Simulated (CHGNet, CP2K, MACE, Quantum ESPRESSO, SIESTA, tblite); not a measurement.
# Counterpoise by hand: graphene/h-AlN heterobilayer (68 atoms), CP2K double zeta, PBE+D3(BJ)

The cell holds 68 atoms (42 C, 13 Al and 13 N). Recipe: 21 cells of graphene (a = 2.46 Å, strained +0.05 %) and 13 cells of h-AlN (a = 3.13 Å, -0.05 %) on one hexagonal cell, twist 57.00 deg; facing planes 3.44 Å apart; 16 Å of vacuum; displaced by a Gaussian of 0.01 Å.

Calculated with CP2K 2026.2: PBE+D3(BJ); DZVP-UZH, GTH-PBE potentials, 600 Ry; k-points Γ. All runs use one cell and frozen positions; the face is 110.2 Å².

| run | free energy (eV) |
| --- | --- |
| whole cell | -10789.358 |
| lower part alone | -6508.924 |
| upper part alone | -4278.436 |
| lower part, with the upper part's basis functions | -6508.999 |
| upper part, with the lower part's basis functions | -4278.498 |

Task: Find the interaction energy per area with and without counterpoise, and the basis set superposition error of each part.

Worked:

Uncorrected: -10789.358 − (-6508.924) − (-4278.436) = -1.998 eV, or -18.1 meV/Å².

The added functions change the lower part by -6508.999 − (-6508.924) = -0.075 eV and the upper part by -4278.498 − (-4278.436) = -0.062 eV, both downwards, as a larger basis should.

Counterpoise: -10789.358 − (-6508.999) − (-4278.498) = -1.861 eV, or -16.9 meV/Å².

A plane-wave run of the same three cells (Quantum ESPRESSO, PBE+D3(BJ); plane waves, SSSP efficiency, 60/480 Ry; k-points Γ), whose basis doesn't follow the atoms, gives -1.939 eV, or -17.6 meV/Å². The uncorrected value lies 0.5 meV/Å² from it and the corrected one 0.7, on the other side.

Limits: the two programs also differ in potentials, and the geometry isn't a DFT minimum.

Measured cost of this study's runs, whether or not they are used above (PBE+D3(BJ), k-mesh 1×1×1), on shared hosts:

| program | run | formula | atoms | basis | hardware | runs | wall time |
| --- | --- | --- | --- | --- | --- | --- | --- |
| Quantum ESPRESSO's pw.x | SCF | Al13C42N13 | 68 | – | 4 MPI ranks of Arm Neoverse V2 | 1 | 6.1 min |
| Quantum ESPRESSO's pw.x | SCF | C | 42 | – | 4 MPI ranks of Arm Neoverse V2 | 1 | 2.3 min |
| Quantum ESPRESSO's pw.x | SCF | AlN | 26 | – | 4 MPI ranks of Arm Neoverse V2 | 1 | 3.2 min |

[Hosts, paths, dates, database ids (printed as entryN), source tags and the programs' standing remarks are cut or masked in the printed files.]

[This study's Quantum ESPRESSO runs used version 7.5.]
